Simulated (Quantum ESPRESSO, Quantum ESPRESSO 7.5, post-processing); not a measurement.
# From contact to tunnelling: MgO(001) barriers between VN(100) leads

Wanted: T at the Fermi level along a series, and its decay constant, for MgO(001) barriers between VN(100) leads.

Main program and level: Quantum ESPRESSO 7.5; plane-wave DFT, PBE, PseudoDojo norm-conserving pseudopotentials.

Report form: the programs' logs are mostly left out.

## (1) Set-up

The cell holds 28 atoms: 13 V, 13 N, 1 Mg and 1 O. Cell: a = 2.913 Å, b = 2.913 Å, c = 29.057 Å, α = 90.0°, β = 90.0°, γ = 90.0°. It derives from MgO. Regions: left lead, 12 atoms (6 V and 6 N); channel, 4 atoms (1 Mg, 1 O, 1 V and 1 N); right lead, 12 atoms (6 V and 6 N). The structure is stacked along c, and the current runs across the ab planes.

This run has no spin polarisation, although V can carry a moment. A spin-polarised state was not tried and may lie lower.

## (2) Self-consistent run, 1 layer

One periodic cell holds a stretch of lead, the junction and more lead; the atoms stay as built.

Input file j0.scf.in:

```
&control
  prefix = 'j0.scf'
  outdir = './out'
  pseudo_dir = './pseudo'
  calculation = 'scf'
  tprnfor = .true.
/
&system
  ibrav = 0
  nat = 28
  ntyp = 4
  ecutwfc = 76
  ecutrho = 304
  occupations = 'smearing'
  smearing = 'mv'
  degauss = 0.01
/
&electrons
  conv_thr = 1e-07
  mixing_beta = 0.25
  electron_maxstep = 120
  mixing_mode = 'local-TF'
/
ATOMIC_SPECIES
  V   50.9415  V.dojo-sr-pbe-0.4.1-standard.upf
  N   14.0070  N.dojo-sr-pbe-0.4.1-standard.upf
  Mg  24.3050  Mg.dojo-sr-pbe-0.4.1-standard.upf
  O   15.9990  O.dojo-sr-pbe-0.4.1-standard.upf
CELL_PARAMETERS angstrom
  2.91327993848858 0.00000000000000 0.00000000000000
  0.00000000000000 2.91327993848858 0.00000000000000
  0.00000000000000 0.00000000000000 29.05721674992930
ATOMIC_POSITIONS crystal
  V   0.000000000000 0.000000000000 0.000000000000
  N   0.500000000000 0.500000000000 0.000000000000
  V   0.500000000000 0.500000000000 0.070894608308
  N   0.000000000000 0.000000000000 0.070894608308
  V   0.000000000000 0.000000000000 0.141789216616
  N   0.500000000000 0.500000000000 0.141789216616
  V   0.500000000000 0.500000000000 0.212683824923
  N   0.000000000000 0.000000000000 0.212683824923
[... 16 atom lines left out ...]
  V   0.000000000000 0.000000000000 0.858210783384
  N   0.500000000000 0.500000000000 0.858210783384
  V   0.500000000000 0.500000000000 0.929105391692
  N   0.000000000000 0.000000000000 0.929105391692
K_POINTS automatic
  8 8 1 0 0 0
```

On the command line:

```console
$ OMP_NUM_THREADS=1 mpirun -n 4 pw.x -nk 4 -in j0.scf.in > j0.scf.out
```

Run time: 10 min. Hardware: 4 MPI ranks of Arm Neoverse V2, shared host; peak memory 2.4 GiB.

This step gave:

```
free energy  : -31873.8709 eV
Fermi energy : 18.03 eV
```

The run needed 23 iterations to bring the estimated error under 1e-07 Ry; the largest force on any atom, held or free, is 2.07 eV/Å.

## (3) Transmission with pwcond.x, 1 layer

prefixt takes both regions from one run: the lead from 0 to bdl, the scattering region from bdl to bds (units of alat). ikind = 1 puts the same lead on both sides. The program's T_tot counts both spins in a run without spin; the tables below give T per spin.

Input file j0.cond.in:

```
&inputcond
  outdir = './out'
  prefixt = 'j0.scf'
  tran_file = 'j0.cond.dat'
  bdl = 2.8284271247
  bds = 9.9740558283
  ikind = 1
  ewind = 4.0
  epsproj = 1e-05
  nz1 = 7
  energy0 = 0.4
  denergy = -0.4
/
15
  0.00000000 0.00000000 0.01562500
  0.00000000 0.12500000 0.06250000
  0.00000000 0.25000000 0.06250000
  0.00000000 0.37500000 0.06250000
  0.00000000 0.50000000 0.03125000
  0.12500000 0.12500000 0.06250000
  0.12500000 0.25000000 0.12500000
  0.12500000 0.37500000 0.12500000
  0.12500000 0.50000000 0.06250000
  0.25000000 0.25000000 0.06250000
  0.25000000 0.37500000 0.12500000
  0.25000000 0.50000000 0.06250000
  0.37500000 0.37500000 0.06250000
  0.37500000 0.50000000 0.06250000
  0.50000000 0.50000000 0.01562500
3
```

On the command line:

```console
$ OMP_NUM_THREADS=1 mpirun -n 4 pwcond.x -in j0.cond.in > j0.cond.out
```

Wall time 95 s (4 MPI ranks); peak memory 0.3 GiB; 6.3 min of CPU time.

Numbers from this step:

```
lead channels at the Fermi level, one spin : 1.719
transmission at the Fermi level, one spin  : 0.4162
conductance                                : 0.4162 G₀
```

Per spin; mean over the k mesh across the current. The open channels, zone mean by energy, zero at the Fermi level:

| energy (eV) | open channels, zone mean |
| --- | --- |
| -0.400 | 1.47 |
| 0.000 | 1.72 |
| 0.400 | 2.03 |

Per spin; mean over the k mesh across the current. Table of transmission, zone mean by energy, zero at the Fermi level:

| energy (eV) | transmission, zone mean |
| --- | --- |
| -0.400 | 0.217 |
| 0.000 | 0.416 |
| 0.400 | 0.620 |

At 0.000 eV; k in fractions of b1, b2. Transmission by k point:

| k1 | k2 | weight | t | channels |
| --- | --- | --- | --- | --- |
| 0 | 0 | 0.01562 | 0.9489 | 4 |
| 0 | 0.125 | 0.0625 | 0.2342 | 2 |
| 0 | 0.25 | 0.0625 | 0.4996 | 2 |
| 0 | 0.375 | 0.0625 | 0.1809 | 1 |
| 0 | 0.5 | 0.03125 | 0.2905 | 2 |
| 0.125 | 0.125 | 0.0625 | 0.7808 | 3 |
| 0.125 | 0.25 | 0.125 | 0.999 | 1 |
| 0.125 | 0.375 | 0.125 | 0.2133 | 1 |
| 0.125 | 0.5 | 0.0625 | 0.2875 | 2 |
| 0.25 | 0.25 | 0.0625 | 0.146 | 1 |
| 0.25 | 0.375 | 0.125 | 0.2585 | 2 |
| 0.25 | 0.5 | 0.0625 | 0.4664 | 2 |
| 0.375 | 0.375 | 0.0625 | 0.3084 | 2 |
| 0.375 | 0.5 | 0.0625 | 0.3494 | 2 |
| 0.5 | 0.5 | 0.01562 | 0.3273 | 2 |

The run is unpolarised; a magnetic state was not tried, may lie lower and would change T.

## (4) Self-consistent run, 2 layers

System of this step: 2 layers of MgO(001) between VN(100) leads. The cell holds 28 atoms: 12 V, 12 N, 2 Mg and 2 O. Cell: a = 2.913 Å, b = 2.913 Å, c = 29.274 Å, α = 90.0°, β = 90.0°, γ = 90.0°. It derives from MgO. Regions: left lead, 12 atoms (6 V and 6 N); channel, 4 atoms (2 Mg and 2 O); right lead, 12 atoms (6 V and 6 N). The structure is stacked along c, and the current runs across the ab planes.

Input file j1.scf.in:

```
&control
  prefix = 'j1.scf'
  outdir = './out'
  pseudo_dir = './pseudo'
  calculation = 'scf'
  tprnfor = .true.
/
&system
  ibrav = 0
  nat = 28
  ntyp = 4
  ecutwfc = 76
  ecutrho = 304
  occupations = 'smearing'
  smearing = 'mv'
  degauss = 0.01
/
&electrons
  conv_thr = 1e-07
  mixing_beta = 0.25
  electron_maxstep = 120
  mixing_mode = 'local-TF'
/
ATOMIC_SPECIES
  V   50.9415  V.dojo-sr-pbe-0.4.1-standard.upf
  N   14.0070  N.dojo-sr-pbe-0.4.1-standard.upf
  Mg  24.3050  Mg.dojo-sr-pbe-0.4.1-standard.upf
  O   15.9990  O.dojo-sr-pbe-0.4.1-standard.upf
CELL_PARAMETERS angstrom
  2.91327993848858 0.00000000000000 0.00000000000000
  0.00000000000000 2.91327993848858 0.00000000000000
  0.00000000000000 0.00000000000000 29.27443349985861
ATOMIC_POSITIONS crystal
  V   0.000000000000 0.000000000000 0.000000000000
  N   0.500000000000 0.500000000000 0.000000000000
  V   0.500000000000 0.500000000000 0.070368569216
  N   0.000000000000 0.000000000000 0.070368569216
  V   0.000000000000 0.000000000000 0.140737138432
  N   0.500000000000 0.500000000000 0.140737138432
  V   0.500000000000 0.500000000000 0.211105707649
  N   0.000000000000 0.000000000000 0.211105707649
[... 16 atom lines left out ...]
  V   0.000000000000 0.000000000000 0.859262861568
  N   0.500000000000 0.500000000000 0.859262861568
  V   0.500000000000 0.500000000000 0.929631430784
  N   0.000000000000 0.000000000000 0.929631430784
K_POINTS automatic
  8 8 1 0 0 0
```

On the command line:

```console
$ OMP_NUM_THREADS=1 mpirun -n 4 pw.x -nk 4 -in j1.scf.in > j1.scf.out
```

Elapsed: 11 min, on 4 MPI ranks; peak memory 2.4 GiB.

This step gave:

```
free energy  : -31650.5470 eV
Fermi energy : 17.50 eV
```

## (5) Transmission with pwcond.x, 2 layers

j1.cond.in, as its differences from j0.cond.in of step 3:

```diff
@@ -2,6 +2,6 @@
   outdir = './out'
-  prefixt = 'j0.scf'
-  tran_file = 'j0.cond.dat'
+  prefixt = 'j1.scf'
+  tran_file = 'j1.cond.dat'
   bdl = 2.8284271247
-  bds = 9.9740558283
+  bds = 10.0486167200
   ikind = 1
```

On the command line:

```console
$ OMP_NUM_THREADS=1 mpirun -n 4 pwcond.x -in j1.cond.in > j1.cond.out
```

Wall time 96 s (4 MPI ranks); peak memory 0.3 GiB; 6.4 min of CPU time.

This step gave:

- transmission at the Fermi level, one spin: 0.06042
- conductance: 0.06042 G₀

Per spin; mean over the k mesh across the current. Table of transmission, zone mean by energy, zero at the Fermi level:

| energy (eV) | transmission, zone mean |
| --- | --- |
| -0.400 | 0.0141 |
| 0.000 | 0.0604 |
| 0.400 | 0.0664 |

The run is unpolarised; a magnetic state was not tried, may lie lower and would change T.

T goes from 0.416 to 0.0604, a factor of 6.9.

## (6) Ground state, 3 layers

System of this step: 3 layers of MgO(001) between VN(100) leads. The cell holds 32 atoms: 13 V, 13 N, 3 Mg and 3 O. Cell: a = 2.913 Å, b = 2.913 Å, c = 33.612 Å, α = 90.0°, β = 90.0°, γ = 90.0°. It derives from MgO. Regions: left lead, 12 atoms (6 V and 6 N); channel, 8 atoms (3 Mg, 3 O, 1 V and 1 N); right lead, 12 atoms (6 V and 6 N). The structure is stacked along c, and the current runs across the ab planes.

Input file j2.scf.in:

```
&control
  prefix = 'j2.scf'
  outdir = './out'
  pseudo_dir = './pseudo'
  calculation = 'scf'
  tprnfor = .true.
/
&system
  ibrav = 0
  nat = 32
  ntyp = 4
  ecutwfc = 76
  ecutrho = 304
  occupations = 'smearing'
  smearing = 'mv'
  degauss = 0.01
/
&electrons
  conv_thr = 1e-07
  mixing_beta = 0.25
  electron_maxstep = 120
  mixing_mode = 'local-TF'
/
ATOMIC_SPECIES
  V   50.9415  V.dojo-sr-pbe-0.4.1-standard.upf
  N   14.0070  N.dojo-sr-pbe-0.4.1-standard.upf
  Mg  24.3050  Mg.dojo-sr-pbe-0.4.1-standard.upf
  O   15.9990  O.dojo-sr-pbe-0.4.1-standard.upf
CELL_PARAMETERS angstrom
  2.91327993848858 0.00000000000000 0.00000000000000
  0.00000000000000 2.91327993848858 0.00000000000000
  0.00000000000000 0.00000000000000 33.61165024978791
ATOMIC_POSITIONS crystal
  V   0.000000000000 0.000000000000 0.000000000000
  N   0.500000000000 0.500000000000 0.000000000000
  V   0.500000000000 0.500000000000 0.061288273104
  N   0.000000000000 0.000000000000 0.061288273104
  V   0.000000000000 0.000000000000 0.122576546209
  N   0.500000000000 0.500000000000 0.122576546209
  V   0.500000000000 0.500000000000 0.183864819313
  N   0.000000000000 0.000000000000 0.183864819313
[... 20 atom lines left out ...]
  V   0.000000000000 0.000000000000 0.877423453791
  N   0.500000000000 0.500000000000 0.877423453791
  V   0.500000000000 0.500000000000 0.938711726896
  N   0.000000000000 0.000000000000 0.938711726896
K_POINTS automatic
  8 8 1 0 0 0
```

On the command line:

```console
$ OMP_NUM_THREADS=1 mpirun -n 4 pw.x -nk 4 -in j2.scf.in > j2.scf.out
```

Wall time 16 min (4 MPI ranks); peak memory 3 GiB.

This step gave:

| Quantity | Value |
| --- | --- |
| free energy | -36012.6313 eV |
| Fermi energy | 17.17 eV |

## (7) Transmission with pwcond.x, 3 layers

j2.cond.in, as its differences from j1.cond.in of step 5:

```diff
@@ -2,6 +2,6 @@
   outdir = './out'
-  prefixt = 'j1.scf'
-  tran_file = 'j1.cond.dat'
+  prefixt = 'j2.scf'
+  tran_file = 'j2.cond.dat'
   bdl = 2.8284271247
-  bds = 10.0486167200
+  bds = 11.5373911741
   ikind = 1
```

On the command line:

```console
$ OMP_NUM_THREADS=1 mpirun -n 4 pwcond.x -in j2.cond.in > j2.cond.out
```

The job ended after 1.9 min (4 MPI ranks; peak memory 0.32 GiB).

Read from the output:

| Quantity | Value |
| --- | --- |
| transmission at the Fermi level, one spin | 0.007207 |
| conductance | 0.007207 G₀ |

Per spin; mean over the k mesh across the current. Transmission, zone mean against energy, zero at the Fermi level:

| energy (eV) | transmission, zone mean |
| --- | --- |
| -0.400 | 0.00234 |
| 0.000 | 0.00721 |
| 0.400 | 0.0192 |

At 0.000 eV; k in fractions of b1, b2. Transmission by k point:

| k1 | k2 | weight | t | channels |
| --- | --- | --- | --- | --- |
| 0 | 0 | 0.01562 | 0.1556 | 4 |
| 0 | 0.125 | 0.0625 | 0.007656 | 2 |
| 0 | 0.25 | 0.0625 | 0.02473 | 2 |
| 0 | 0.375 | 0.0625 | 2.50e-7 | 1 |
| 0 | 0.5 | 0.03125 | 5.00e-8 | 2 |
| 0.125 | 0.125 | 0.0625 | 0.03376 | 3 |
| 0.125 | 0.25 | 0.125 | 0.003946 | 1 |
| 0.125 | 0.375 | 0.125 | 1.11e-4 | 1 |
| 0.125 | 0.5 | 0.0625 | 1.28e-4 | 2 |
| 0.25 | 0.25 | 0.0625 | 9.95e-5 | 1 |
| 0.25 | 0.375 | 0.125 | 3.40e-4 | 2 |
| 0.25 | 0.5 | 0.0625 | 1.07e-4 | 2 |
| 0.375 | 0.375 | 0.0625 | 4.30e-4 | 2 |
| 0.375 | 0.5 | 0.0625 | 4.43e-4 | 2 |
| 0.5 | 0.5 | 0.01562 | 0.001045 | 2 |

The run is unpolarised; a magnetic state was not tried, may lie lower and would change T.

T goes from 0.0604 to 0.00721, a factor of 8.4.

## (8) Self-consistent run, 4 layers

System of this step: 4 layers of MgO(001) between VN(100) leads. The cell holds 32 atoms: 12 V, 12 N, 4 Mg and 4 O. Cell: a = 2.913 Å, b = 2.913 Å, c = 33.829 Å, α = 90.0°, β = 90.0°, γ = 90.0°. It derives from MgO. Regions: left lead, 12 atoms (6 V and 6 N); channel, 8 atoms (4 Mg and 4 O); right lead, 12 atoms (6 V and 6 N). The structure is stacked along c, and the current runs across the ab planes.

Input file j3.scf.in:

```
&control
  prefix = 'j3.scf'
  outdir = './out'
  pseudo_dir = './pseudo'
  calculation = 'scf'
  tprnfor = .true.
/
&system
  ibrav = 0
  nat = 32
  ntyp = 4
  ecutwfc = 76
  ecutrho = 304
  occupations = 'smearing'
  smearing = 'mv'
  degauss = 0.01
/
&electrons
  conv_thr = 1e-07
  mixing_beta = 0.25
  electron_maxstep = 120
  mixing_mode = 'local-TF'
/
ATOMIC_SPECIES
  V   50.9415  V.dojo-sr-pbe-0.4.1-standard.upf
  N   14.0070  N.dojo-sr-pbe-0.4.1-standard.upf
  Mg  24.3050  Mg.dojo-sr-pbe-0.4.1-standard.upf
  O   15.9990  O.dojo-sr-pbe-0.4.1-standard.upf
CELL_PARAMETERS angstrom
  2.91327993848858 0.00000000000000 0.00000000000000
  0.00000000000000 2.91327993848858 0.00000000000000
  0.00000000000000 0.00000000000000 33.82886699971722
ATOMIC_POSITIONS crystal
  V   0.000000000000 0.000000000000 0.000000000000
  N   0.500000000000 0.500000000000 0.000000000000
  V   0.500000000000 0.500000000000 0.060894738213
  N   0.000000000000 0.000000000000 0.060894738213
  V   0.000000000000 0.000000000000 0.121789476427
  N   0.500000000000 0.500000000000 0.121789476427
  V   0.500000000000 0.500000000000 0.182684214640
  N   0.000000000000 0.000000000000 0.182684214640
[... 20 atom lines left out ...]
  V   0.000000000000 0.000000000000 0.878210523573
  N   0.500000000000 0.500000000000 0.878210523573
  V   0.500000000000 0.500000000000 0.939105261787
  N   0.000000000000 0.000000000000 0.939105261787
K_POINTS automatic
  8 8 1 0 0 0
```

On the command line:

```console
$ OMP_NUM_THREADS=1 mpirun -n 4 pw.x -nk 4 -in j3.scf.in > j3.scf.out
```

Run time: 16 min. Hardware: 4 MPI ranks; peak memory 3 GiB.

This step gave:

```
free energy  : -35789.3254 eV
Fermi energy : 16.71 eV
```

## (9) The open system, 4 layers

j3.cond.in, as its differences from j2.cond.in of step 7:

```diff
@@ -2,6 +2,6 @@
   outdir = './out'
-  prefixt = 'j2.scf'
-  tran_file = 'j2.cond.dat'
+  prefixt = 'j3.scf'
+  tran_file = 'j3.cond.dat'
   bdl = 2.8284271247
-  bds = 11.5373911741
+  bds = 11.6119520658
   ikind = 1
```

On the command line:

```console
$ OMP_NUM_THREADS=1 mpirun -n 4 pwcond.x -in j3.cond.in > j3.cond.out
```

Wall time 1.9 min (4 MPI ranks); peak memory 0.32 GiB; 7.6 min of CPU time.

This step gave:

* transmission at the Fermi level, one spin: 0.001690
* conductance: 0.001690 G₀

Per spin; mean over the k mesh across the current. Transmission, zone mean against energy, zero at the Fermi level:

| energy (eV) | transmission, zone mean |
| --- | --- |
| -0.400 | 5.2e-4 |
| 0.000 | 0.00169 |
| 0.400 | 0.00624 |

The run is unpolarised; a magnetic state was not tried, may lie lower and would change T.

T goes from 0.00721 to 0.00169, a factor of 4.3.

## (10) Self-consistent run, 5 layers

System of this step: 5 layers of MgO(001) between VN(100) leads. The cell holds 36 atoms: 13 V, 13 N, 5 Mg and 5 O. Its edges and angles: a = 2.913 Å, b = 2.913 Å, c = 38.166 Å, α = 90.0°, β = 90.0°, γ = 90.0°. It derives from MgO. Regions: left lead, 12 atoms (6 V and 6 N); channel, 12 atoms (5 Mg, 5 O, 1 V and 1 N); right lead, 12 atoms (6 V and 6 N). The structure is stacked along c, and the current runs across the ab planes.

Input file j4.scf.in:

```
&control
  prefix = 'j4.scf'
  outdir = './out'
  pseudo_dir = './pseudo'
  calculation = 'scf'
  tprnfor = .true.
/
&system
  ibrav = 0
  nat = 36
  ntyp = 4
  ecutwfc = 76
  ecutrho = 304
  occupations = 'smearing'
  smearing = 'mv'
  degauss = 0.01
/
&electrons
  conv_thr = 1e-07
  mixing_beta = 0.25
  electron_maxstep = 120
  mixing_mode = 'local-TF'
/
ATOMIC_SPECIES
  V   50.9415  V.dojo-sr-pbe-0.4.1-standard.upf
  N   14.0070  N.dojo-sr-pbe-0.4.1-standard.upf
  Mg  24.3050  Mg.dojo-sr-pbe-0.4.1-standard.upf
  O   15.9990  O.dojo-sr-pbe-0.4.1-standard.upf
CELL_PARAMETERS angstrom
  2.91327993848858 0.00000000000000 0.00000000000000
  0.00000000000000 2.91327993848858 0.00000000000000
  0.00000000000000 0.00000000000000 38.16608374964652
ATOMIC_POSITIONS crystal
  V   0.000000000000 0.000000000000 0.000000000000
  N   0.500000000000 0.500000000000 0.000000000000
  V   0.500000000000 0.500000000000 0.053974623478
  N   0.000000000000 0.000000000000 0.053974623478
  V   0.000000000000 0.000000000000 0.107949246955
  N   0.500000000000 0.500000000000 0.107949246955
  V   0.500000000000 0.500000000000 0.161923870433
  N   0.000000000000 0.000000000000 0.161923870433
[... 24 atom lines left out ...]
  V   0.000000000000 0.000000000000 0.892050753045
  N   0.500000000000 0.500000000000 0.892050753045
  V   0.500000000000 0.500000000000 0.946025376522
  N   0.000000000000 0.000000000000 0.946025376522
K_POINTS automatic
  8 8 1 0 0 0
```

On the command line:

```console
$ OMP_NUM_THREADS=1 mpirun -n 4 pw.x -nk 4 -in j4.scf.in > j4.scf.out
```

The job ended after 28 min (4 MPI ranks; peak memory 3.7 GiB).

Read from the output:

| Property | Result |
| --- | --- |
| free energy | -40151.4071 eV |
| Fermi energy | 16.51 eV |

## (11) Transmission with pwcond.x, 5 layers

j4.cond.in, as its differences from j3.cond.in of step 9:

```diff
@@ -2,6 +2,6 @@
   outdir = './out'
-  prefixt = 'j3.scf'
-  tran_file = 'j3.cond.dat'
+  prefixt = 'j4.scf'
+  tran_file = 'j4.cond.dat'
   bdl = 2.8284271247
-  bds = 11.6119520658
+  bds = 13.1007265199
   ikind = 1
```

On the command line:

```console
$ OMP_NUM_THREADS=1 mpirun -n 4 pwcond.x -in j4.cond.in > j4.cond.out
```

Run time: 2.2 min. Hardware: 4 MPI ranks; peak memory 0.34 GiB.

Read from the output:

```
transmission at the Fermi level, one spin : 6.19e-4
conductance                               : 6.19e-4 G₀
```

Per spin; mean over the k mesh across the current. Table of transmission, zone mean by energy, zero at the Fermi level:

| energy (eV) | transmission, zone mean |
| --- | --- |
| -0.400 | 1.4e-4 |
| 0.000 | 6.2e-4 |
| 0.400 | 0.00264 |

The run is unpolarised; a magnetic state was not tried, may lie lower and would change T.

T goes from 0.00169 to 6.2e-4, a factor of 2.7.

## (12) The series side by side

All levels:

| level | T by pwcond | lead channels | CPU time (s) |
| --- | --- | --- | --- |
| 1 | 0.4162 | 1.719 | 2868 |
| 2 | 0.06042 | 1.719 | 3101 |
| 3 | 0.007207 | 1.719 | 4407 |
| 4 | 0.00169 | 1.719 | 4223 |
| 5 | 6.19e-4 | 1.719 | 7175 |

## (13) A check by hand

For the narrowest barrier, the Landauer sum over the mesh, Σ w T = 0.1250 × 0.999 + 0.0625 × 0.781 + 0.1250 × 0.259 + … = 0.4162.

G = 0.416 × 77.48 µS = 32.2 µS a cell. Times the area of 8.487 Å², the resistance-area product is A/G = 2.63 fΩ m², the leads' contact resistance included.

## (14) Summary of results

```json
{
 "conductance a cell at 1 layer": "0.416 G₀",
 "conductance a cell at 2 layers": "0.0604 G₀",
 "conductance a cell at 3 layers": "0.00721 G₀",
 "conductance a cell at 4 layers": "0.00169 G₀",
 "conductance a cell at 5 layers": "6.2e-4 G₀",
 "fall of ln T per layer over the last interval": "1.00"
}
```

**Reading.** The conductance goes from 0.416 G₀ at 1 layer to 6.2e-4 G₀ at 5 layers (PBE, PseudoDojo norm-conserving). Interval by interval ln T falls by 1.93, 2.13, 1.45 and 1.00 per layer. Over the last interval each layer cuts T by a factor of 2.7. Points with over 2.5 times the mean carry up to 87 % of T, so the means lean on few points, and the mesh was not tested. The geometries are as built, not relaxed, and the leads are short. A semilocal barrier gap is too small, so real barriers mostly pass less. The runs have no spin polarisation, although V can carry a moment.

[Logs are printed without paths, hosts, clocks, repeated set-up lines and the standing remarks that a program may print on its own settings, such as how far it seeks lower states.]

[Hosts, paths, dates, database ids (printed as entryN), source tags and the programs' standing remarks are cut or masked in the printed files.]

[Maps of the electrostatic potential energy from the unnamed code leave out the sawtooth potential of an applied field or a dipole correction, so their vacuum need not be flat; planar profiles and work functions include it.]
